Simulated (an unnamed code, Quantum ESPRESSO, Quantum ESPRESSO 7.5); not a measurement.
**Band edges of alpha-Ga2Se3 ferroelectric layer, 1 layer under strain**

Wanted: deformation of the bands of alpha-Ga2Se3 ferroelectric layer, 1 layer, driven from Python.

Calculated with Quantum ESPRESSO 7.5; plane-wave DFT, PBE, GBRV ultrasoft pseudopotentials (geometry by the unnamed code with PAW datasets; geometry under PBE).

### Step 1. The starting structure

The cell holds 5 atoms: 3 Se and 2 Ga. Cell: a = 3.840 Å, b = 3.840 Å, c = 21.570 Å, α = 90.0°, β = 90.0°, γ = 120.0°. Vacuum lies along c.

### Step 2. Geometry from the unnamed code

A relaxation in the unnamed code fixes the structure of this slab for the runs on it.

Input file input.yaml:

```yaml
crystal:
  lattice:
    - [3.84, 0.0, 0.0]
    - [-1.92, 3.3255375505, 0.0]
    - [0.0, 0.0, 21.5701484442]
  atoms:
    - { symbol: Se, position: [0.0, 0.0, 0.3477027532] }
    - { symbol: Ga, position: [0.3333333333, 0.6666666667, 0.4051671715] }
    - { symbol: Se, position: [0.3333333333, 0.6666666667, 0.5173592599] }
    - { symbol: Ga, position: [0.6666666667, 0.3333333333, 0.594346788] }
    - { symbol: Se, position: [0.0, 0.0, 0.6522972468] }
kpoints:
  mp_grid: { grid: [12, 12, 1] }
hamiltonian:
  xc: pbe
scf:
  occupations: { method: fermi_dirac, width: 0.05 }
  convergence: { dr2_threshold: 1.0e-08 }
efield:
  axis: 3
  dipole_correction: true
  ramp_position: 0.97
  ramp_width: 0.04
relax:
  f_tol: 0.01
  cell: { fix: [c, alpha, beta] }
output:
  write_potential: true
  write_density: true
  volumetric_format: npy
```

Launch:

```
> dft run input.yaml --threads 4 --pin off --max-ram 8192MiB --backend cpu --events-out ev --progress --plain --runs-dir out
```

Numbers of over 12 decimals in the logs are rounded to 6 here.

The log of the run:

```text
Warning: relax.cell: scf.convergence.dr2_threshold = 1e-8 eV is looser than the 5e-10 eV advised for a relaxation that steers and ends on the stress (1e-10 eV for each atom of the cell: 5). What an SCF threshold leaves in a stress goes as its square root, and in the free energy as the threshold itself, and one threshold admits the most on a small cell: [figures from the program's tests cut] Set scf.convergence.dr2_threshold to 5e-10 eV or tighter. The threshold is an SCF's pass mark: one that does not reach it within its budget of iterations ends unconverged, or closes short of it on a stop that the run arms, and scf.convergence.dr2_threshold's page says what that costs each kind of run
Engine: dft, aarch64-unknown-linux-gnu
Pseudopotentials: kind: paw
Pseudopotential: Se, paw, valence charge 16, recommended cutoff 420 eV (normal), Se.paw
Pseudopotential: Ga, paw, valence charge 13, recommended cutoff 420 eV (normal), Ga.paw
Functional definition: PBE
  parameter kappa = 0.804
  parameter beta = 0.066725
  exchange = pbe_x(kappa = kappa, mu = beta*pi^2/3)
  correlation = pbe_c(beta = beta)
Crystal: 5 atoms, lattice volume = 275.452 Å³
Basis set: ecut = 420 eV, 5389 PW (Γ), exchange–correlation on 54×54×300 points (8 copies of the dense FFT grid, shifted against one another)
Bands: 45, of which v1, the nominal top of the filled ones, is band 37 counted from 1 (36 counted from 0)
Symmetry: 6 space group operations
Space group: P3m1 (ITA 156), of the structure as read, at distance tolerance 6.5e-5 Å
k-points: 19 of 144 (time reversal used)
Non-local potential: Se, projectors of the file, l = 0: 2, l = 1: 2, l = 2: 3, l = 3: 1
Non-local potential: Ga, projectors of the file, l = 0: 2, l = 1: 2, l = 2: 3, l = 3: 1
PAW form: soft (Blöchl's): semilocal exchange-correlation on the pseudo side does not see the compensation charge
PAW one-centre angular grid: Se, 590 points (default); XC on 64 Gauss nodes
PAW one-centre angular grid: Ga, 590 points (default); XC on 64 Gauss nodes
Initial density: superposition of atomic densities (neutral atoms: chi_scale 0, normalization atom), corrected by the library's trained network
Initial wavefunctions: pseudopotential atomic-orbital guess
Functional: x = pbe(κ = 0.804, μ = 0.219515), c = pbe(β = 0.066725)
SCF iter   1: F=—  HF=-23975.774971 eV  |F-HF|=—  |Δ(HF+E_count)|=         —  Δρ=1.86e-3  dr2=1.14e-1  ethr=1.77e-3  p=-0.025 e·Å  D=-1.64e-2 V/Å  ΔV_dip=0.35 eV  dr2_dipole=5.49e-2  V_vac-E_F(+/−)=5.17/4.82 eV  ⟨swp⟩=7.0  Hψ=3402  notcnv=0  defer=7
efield: sawtooth ramp at fractional position 0.9700 (set: `efield.ramp_position`, or a place that a band, a saddle search or an elastic batch's reference lends), width 0.0400; the density the first Hamiltonian is built on has a dipole p = -0.025 e·Å; the dipole correction subtracts the counter field D = -1.64e-2 V/Å, which shifts the + side's vacuum level by +0.35 eV against the − side's; the planar-averaged density in the ramp window peaks in size at 3.0e-5 e/Å³
preconditioner: auto → Resta (q_TF=auto, 2.192 Å⁻¹)  ε∞=2.1  [insulator: Δε(μ)=1.099 eV  Ē_g=14.083 eV  σ=0.050 eV  W_gap=1.00  n_scr=56 (ndim 8)  ℏωp=14.8 eV  f_vac=0.556  D(μ)=0.00/eV (n_scr^D=0)  ε∞_Penn≈2.1  vacuum switching on, ρ_ref=1.4e-2 e/Å³]
SCF iter   2: F=—  HF=-23975.807789 eV  |F-HF|=—  |Δ(HF+E_count)|=   3.28e-2  Δρ=3.40e-3  dr2=4.26e-1  ethr=1.53e-4  p=-0.126 e·Å  D=-8.30e-2 V/Å  ΔV_dip=1.79 eV  dr2_dipole=2.25e-1  V_vac-E_F(+/−)=5.76/3.96 eV  ⟨swp⟩=3.2  Hψ=1280  notcnv=0  defer=42
SCF iter   3: F=—  HF=-23975.758191 eV  |F-HF|=—  |Δ(HF+E_count)|=   4.96e-2  Δρ=5.51e-4  dr2=5.00e-3  ethr=1.53e-4  p=-0.056 e·Å  D=-3.71e-2 V/Å  ΔV_dip=0.80 eV  dr2_dipole=1.54e-3  V_vac-E_F(+/−)=5.27/4.47 eV  ⟨swp⟩=3.2  Hψ=1202  notcnv=0  defer=47
SCF iter   4: F=—  HF=-23975.757782 eV  |F-HF|=—  |Δ(HF+E_count)|=   4.09e-4  Δρ=2.66e-4  dr2=3.00e-4  ethr=6.76e-6  p=-0.062 e·Å  D=-4.05e-2 V/Å  ΔV_dip=0.87 eV  dr2_dipole=1.50e-5  V_vac-E_F(+/−)=5.34/4.47 eV  ⟨swp⟩=1.5  Hψ=1019  notcnv=0  defer=45
SCF iter   5: F=—  HF=-23975.758026 eV  |F-HF|=—  |Δ(HF+E_count)|=   2.44e-4  Δρ=1.06e-4  dr2=3.86e-5  ethr=4.05e-7  p=-0.063 e·Å  D=-4.16e-2 V/Å  ΔV_dip=0.90 eV  dr2_dipole=7.85e-6  V_vac-E_F(+/−)=5.35/4.45 eV  ⟨swp⟩=2.3  Hψ=1191  notcnv=0  defer=45
SCF iter   6: F=—  HF=-23975.758049 eV  |F-HF|=—  |Δ(HF+E_count)|=   2.33e-5  Δρ=5.50e-5  dr2=6.76e-6  ethr=5.22e-8  p=-0.063 e·Å  D=-4.14e-2 V/Å  ΔV_dip=0.89 eV  dr2_dipole=2.08e-7  V_vac-E_F(+/−)=5.35/4.46 eV  ⟨swp⟩=2.0  Hψ=1258  notcnv=0  defer=45
SCF iter   7: F=—  HF=-23975.758065 eV  |F-HF|=—  |Δ(HF+E_count)|=   1.60e-5  Δρ=1.35e-5  dr2=6.20e-7  ethr=9.14e-9  p=-0.063 e·Å  D=-4.14e-2 V/Å  ΔV_dip=0.89 eV  dr2_dipole=7.67e-8  V_vac-E_F(+/−)=5.35/4.46 eV  ⟨swp⟩=2.0  Hψ=1251  notcnv=0  defer=45
SCF iter   8: F=—  HF=-23975.758066 eV  |F-HF|=—  |Δ(HF+E_count)|=   5.77e-7  Δρ=4.36e-6  dr2=5.54e-8  ethr=8.38e-10  p=-0.063 e·Å  D=-4.15e-2 V/Å  ΔV_dip=0.89 eV  dr2_dipole=1.09e-9  V_vac-E_F(+/−)=5.35/4.46 eV  ⟨swp⟩=2.0  Hψ=1223  notcnv=0  defer=45
SCF iter   9: F=—  HF=-23975.758066 eV  |F-HF|=—  |Δ(HF+E_count)|=   1.67e-7  Δρ=1.49e-6  dr2=1.22e-8  ethr=1.35e-11  p=-0.063 e·Å  D=-4.15e-2 V/Å  ΔV_dip=0.89 eV  dr2_dipole=1.97e-9  V_vac-E_F(+/−)=5.35/4.46 eV  ⟨swp⟩=8.9  Hψ=5351  notcnv=0
SCF iter  10: F=-23975.758066 eV  HF=-23975.758066 eV  |F-HF|=1.78e-10  |Δ(HF+E_count)|=   7.29e-9  Δρ=4.62e-7  dr2=1.04e-9  ethr=1.35e-11  p=-0.063 e·Å  D=-4.15e-2 V/Å  ΔV_dip=0.89 eV  dr2_dipole=1.36e-11  V_vac-E_F(+/−)=5.35/4.46 eV  ⟨swp⟩=8.0  Hψ=5151  notcnv=0
SCF 1 converged in 10 iterations: F = -23975.758066 eV  dr2 = 1.04e-9
  greatest PAW one-centre occupation: 1.000 electrons in one spin orbital (limit 2), on the Se atom at site 4 (counted from 0), in its partial waves of l = 2
relax step   1: F+E_penalty+E_count = -23975.75806613 eV  Δ(F+E_penalty+E_count) = +0.000e0 eV  max|allowed force component| = 6.852e-1 eV/Å  Δτ_max = 0.0000 Å  P = -0.833 GPa  Ω = 275.452 Å³  fix = [c, alpha, beta]  reactions: c -1.711 GPa  (10 SCF iters, accepted)
Crystal: 5 atoms, lattice volume = 277.939 Å³
Basis set: ecut = 420 eV, 5473 PW (Γ), exchange–correlation on 54×54×300 points (8 copies of the dense FFT grid, shifted against one another)
Initial density: handed on by an earlier stage of this run
Initial wavefunctions: those handed on with the density
iter 1 solved again at ethr=1.34e-4 eV; its pass at ethr=3.10e-3 eV (dr2=9.89e-2 eV) is discarded
[...]
SCF iter   9: F=-23975.818089 eV  HF=-23975.818089 eV  |F-HF|=1.34e-9  |Δ(HF+E_count)|=   3.20e-8  Δρ=9.20e-7  dr2=2.36e-9  ethr=1.35e-11  p=-0.079 e·Å  D=-5.20e-2 V/Å  ΔV_dip=1.12 eV  dr2_dipole=9.59e-12  V_vac-E_F(+/−)=5.54/4.42 eV  ⟨swp⟩=8.6  Hψ=5347  notcnv=0
SCF 3 converged in 9 iterations: F = -23975.818089 eV  dr2 = 2.36e-9
relax step   3: F+E_penalty+E_count = -23975.81808862 eV  Δ(F+E_penalty+E_count) = -1.594e-2 eV  max|allowed force component| = 1.259e-1 eV/Å  Δτ_max = 0.0593 Å  P = -0.085 GPa  Ω = 275.988 Å³  energy of the carried Pulay correction = -3.921e-5 eV  fix = [c, alpha, beta]  reactions: c -0.139 GPa  (9 SCF iters, accepted)
[...]
relax step   4: F+E_penalty+E_count = -23975.81872374 eV  Δ(F+E_penalty+E_count) = -6.351e-4 eV  max|allowed force component| = 5.566e-2 eV/Å  Δτ_max = 0.0043 Å  P = -0.042 GPa  Ω = 275.562 Å³  energy of the carried Pulay correction = -8.070e-6 eV  fix = [c, alpha, beta]  reactions: c -0.079 GPa  (7 SCF iters, accepted)
[...]
relax step   5: F+E_penalty+E_count = -23975.81890720 eV  Δ(F+E_penalty+E_count) = -1.835e-4 eV  max|allowed force component| = 6.835e-3 eV/Å  Δτ_max = 0.0035 Å  P = -0.000 GPa  Ω = 275.346 Å³  energy of the carried Pulay correction = +7.753e-6 eV  fix = [c, alpha, beta]  reactions: c +0.001 GPa  (7 SCF iters, accepted)
Initial wavefunctions: pseudopotential atomic-orbital guess (no wavefunctions were taken with the density)
iter 1 solved again at ethr=3.92e-7 eV; its pass at ethr=3.10e-3 eV (dr2=2.90e-4 eV) is discarded
SCF iter   1: F=—  HF=-23975.818884 eV  |F-HF|=—  |Δ(HF+E_count)|=         —  Δρ=1.69e-6  dr2=5.64e-9  ethr=3.92e-7  p=-0.077 e·Å  D=-5.04e-2 V/Å  ΔV_dip=1.09 eV  dr2_dipole=3.29e-11  V_vac-E_F(+/−)=5.51/4.43 eV  ⟨swp⟩=3.1  Hψ=5669  notcnv=0
efield: sawtooth ramp at fractional position 0.9700 (set: `efield.ramp_position`, or a place that a band, a saddle search or an elastic batch's reference lends), width 0.0400; the density the first Hamiltonian is built on has a dipole p = -0.077 e·Å; the dipole correction subtracts the counter field D = -5.04e-2 V/Å, which shifts the + side's vacuum level by +1.09 eV against the − side's; the planar-averaged density in the ramp window peaks in size at 8.4e-6 e/Å³
eigensolver tolerance schedule: the retry pair's looser diagonalisation over-reported the residual by 51453.62 of it (diagonalisation noise at an unbounded share of the residual, at the tolerance the schedule requests for it); recorded, not acted on — ethr = c·dr2/N_el stays at c = 1.0e-1
preconditioner: auto → Resta (q_TF=auto, 2.192 Å⁻¹)  ε∞=2.1  [insulator: Δε(μ)=0.936 eV  Ē_g=14.189 eV  σ=0.050 eV  W_gap=1.00  n_scr=56 (ndim 8)  ℏωp=14.8 eV  f_vac=0.566  D(μ)=0.00/eV (n_scr^D=0)  ε∞_Penn≈2.1  vacuum switching on, ρ_ref=1.5e-2 e/Å³]
SCF iter   2: F=—  HF=-23975.818899 eV  |F-HF|=—  |Δ(HF+E_count)|=   1.54e-5  Δρ=9.47e-7  dr2=3.75e-9  ethr=7.62e-12  p=-0.077 e·Å  D=-5.04e-2 V/Å  ΔV_dip=1.09 eV  dr2_dipole=8.13e-11  V_vac-E_F(+/−)=5.51/4.43 eV  ⟨swp⟩=15.2  Hψ=7937  notcnv=0
SCF iter   3: F=-23975.818899 eV  HF=-23975.818899 eV  |F-HF|=6.11e-10  |Δ(HF+E_count)|=   1.74e-9  Δρ=5.72e-7  dr2=8.13e-10  ethr=5.07e-12  p=-0.077 e·Å  D=-5.04e-2 V/Å  ΔV_dip=1.09 eV  dr2_dipole=4.83e-11  V_vac-E_F(+/−)=5.51/4.43 eV  ⟨swp⟩=5.2  Hψ=5114  notcnv=0
SCF 6 converged in 3 iterations: F = -23975.818899 eV  dr2 = 8.13e-10
relax step   6: F+E_penalty+E_count = -23975.81889913 eV  Δ(F+E_penalty+E_count) = +8.070e-6 eV  max|allowed force component| = 6.842e-3 eV/Å  Δτ_max = 0.0000 Å  P = -0.000 GPa  Ω = 275.346 Å³  fix = [c, alpha, beta]  reactions: c +0.001 GPa  stress off target by 8.16e-4 GPa on what of the cell is left free  SCF on the basis re-selected at this cell (its energy is not comparable with the rows above)  (3 SCF iters)
basis re-selected at this cell: Δ(F+E_penalty+E_count) = +8.070e-6 eV, ΔP = +0.000 GPa vs the last step (what re-selecting the basis moved, of the pressure what is left beyond the Pulay correction that the steps carried, after the strain that the cell walked since its last selection, with what the two solves' SCF thresholds leave and, on support functions, any second-order correction that the steps lacked; it is no m [...]
WARN: The output density's exchange-correlation potential varies sharply where the density is thin. Do not read a vacuum level from v_tot or v_xc, or from such a field of the output density. On a cell that repeats whose density bears no net charge and no dipole along the vacuum's axis use v_es (v_loc + v_h of the components); under efield.dipole_correction with no amplitude use v_es + v_field, which holds any externa [...]
SCF converged after 3 iterations
Free energy (F): -23975.818899 eV
Harris-Foulkes:  -23975.818899 eV  (|F-HF|=6.11e-10)
Internal energy: -23975.818895 eV  (E = F + TS)
E sigma→0 (E₀):  -23975.818897 eV
Entropy (-TS):   -0.000004 eV (-0.001 meV/atom)
Fermi energy:    0.604953 eV
Dipole field:    D = -0.050374 V/Å  (p = -0.076652 e·Å, saw-weighted, corrected)
Work function:   Φ+ = 5.5121 eV   Φ− = 4.4255 eV
Levels:          The Fermi level and band energies are counted from a zero that moves with the ramp; work functions are not
--- Per-component energies (eV) ---
  E_band       = -1830.657208
  E_kinetic    = 584.552341
  E_local      = -63105.752782  (includes V_loc(G=0)·N_el)
  E_nonlocal   = -933.935437
  E_hartree    = 31102.546967
  E_xc         = -448.453284
  E_vxc        = -407.498650  (∫ρ·V_xc dr)
  E_paw        = -9716.505912  (= ΣΔE_a)
  E_vpaw       = -174.221736  (= ΣTr[D̂ρ^β])
  E_aug_tail   = -0.002000  (compensation charges beyond the density's cutoff)
  E_efield     = 0.001931  (sawtooth field / dipole correction)
  E_vefield    = 1.108129  (∫n·V_field dr)
  E_ewald      = 18541.729280
  E_smearing   = -0.000004  (= −TS)
  E_closure    = 0.000000  (closes the sum)
  Σ components = -23975.818899   (vs F -23975.818899, Δ=0.00e0)
--- Forces (eV/Å), atoms counted from 1 ---
  atom   1  Se     0.00000000    -0.00000000    -0.00132938
  atom   2  Ga     0.00000000     0.00000000     0.00115260
  atom   3  Se    -0.00000000    -0.00000000     0.00306399
  atom   4  Ga     0.00000000     0.00000000    -0.00684346
  atom   5  Se     0.00000000     0.00000000     0.00394923
  max |Σ_I F_I| component: 7.01e-6 eV/Å
--- Stress (GPa, compression-positive) ---
       -0.000816       0.000000      -0.000000
        0.000000      -0.000816       0.000000
       -0.000000       0.000000       0.001284
  P = ⅓ Tr σ = -0.0001 GPa (-0.001 kbar)
--- Band table (eV; the first three rows and the last of 19) ---
  k-point 0: bands = [... 33 lower, -0.2939, -0.2939, -0.1130, -0.1130, 1.0148, 1.9562, 3.7543, 4.5233, ... 4 higher]
  k-point 1: bands = [... 33 lower, -0.8778, -0.5739, -0.3134, 0.0281, 1.4596, 2.3608, 4.0663, 4.2194, ... 4 higher]
  k-point 2: bands = [... 33 lower, -1.1893, -0.9873, -0.7567, 0.0790, 1.9722, 2.6889, 3.8160, 4.5825, ... 4 higher]
  k-point 18: bands = [... 33 lower, -2.6060, -2.2696, -1.8842, -0.3876, 2.0831, 2.5862, 4.2420, 5.1295, ... 4 higher]
--- Relaxed structure (5 steps of the walk, 5 accepted, 1 SCFs on fresh bases) ---
  F+E_penalty+E_count = -23975.81889913 eV   max|allowed force component| = 6.842e-3 eV/Å   (the final SCF, on the basis selected at the relaxed cell)
  cell:  # Å, volume = 275.3464 Å³
    - [3.839262, 0.0, 0]
    - [-1.919631, 3.324899, 0]
    - [0, 0, 21.5701484442]
  atoms:
    - { symbol: Se, position: [-9.533303403062395e-18, -3.1801070665251823e-17, 0.353975] }
    - { symbol: Ga, position: [0.333333, 0.666667, 0.407072] }
    - { symbol: Se, position: [0.333333, 0.666667, 0.516470] }
    - { symbol: Ga, position: [0.666667, 0.333333, 0.590823] }
    - { symbol: Se, position: [-1.7965889626799236e-17, -3.421038101489094e-17, 0.648532] }
```

It took 26 s on 4 threads of Arm Neoverse V2, shared host; peak memory 0.68 GiB; 100 s of CPU time.

Step by step:

```
step  energy less that of the first step (eV)  largest force component (eV/Å)  pressure (GPa)  volume (Å³)
   1                                   0.0000                          0.6852           -0.83       275.45
   2                                  -0.0441                          0.3516            0.20       277.94
   3                                  -0.0600                          0.1259           -0.08       275.99
   4                                  -0.0607                          0.0557           -0.04       275.56
   5                                  -0.0608                          0.0068            0.00       275.35
  6*                                  -0.0608                          0.0068            0.00       275.35
```

Relaxation steps marked * repeat the geometry before them on a plane-wave basis chosen anew for their cell, so energy and pressure can jump there.

Forces are held to the 6 operations that the run works with; a distortion that breaks them can't arise in this run.

```
cell as run  before  after  change
      a (Å)   3.840  3.839  -0.0 %
      b (Å)   3.840  3.839  -0.0 %
```

The atoms that moved most (Å, along periodic axes as changes of fractional coordinates times the final cell, across vacuum about the mean position):

```
atom     dx     dy      dz  length
 Se1  0.000  0.000   0.135   0.135
 Se5  0.000  0.000  -0.081   0.081
 Ga4  0.000  0.000  -0.076   0.076
 Ga2  0.000  0.000   0.041   0.041
 Se3  0.000  0.000  -0.019   0.019
```

The relaxed structure:

```xyz
5
Lattice="3.8393 0.0000 0.0000 -1.9196 3.3249 0.0000 0.0000 0.0000 21.5701" Properties=species:S:1:pos:R:3
Se    0.0000    0.0000    7.6353
Ga    0.0000    2.2166    8.7806
Se    0.0000    2.2166   11.1403
Ga    1.9196    1.1083   12.7441
Se    0.0000    0.0000   13.9889
```

Numbers from this step:

- free energy: -23975.8189 eV
- Fermi energy: 0.6050 eV
- gap by band count: 0.9358 eV
- symmetry operations: 6
- dipole along the normal: -0.07665 e·Å
- vacuum level at the upper face over a Fermi level inside the gap: 5.512 eV
- vacuum level at the lower face over a Fermi level inside the gap: 4.425 eV

(Continued in part 2 of 2.)

[Logs are printed without paths, hosts, clocks, repeated set-up lines and the standing remarks that a program may print on its own settings, such as how far it seeks lower states.]

[Hosts, paths, dates, database ids (printed as entryN), source tags and the programs' standing remarks are cut or masked in the printed files.]

[Maps of the electrostatic potential energy from the unnamed code leave out the sawtooth potential of an applied field or a dipole correction, so their vacuum need not be flat; planar profiles and work functions include it.]
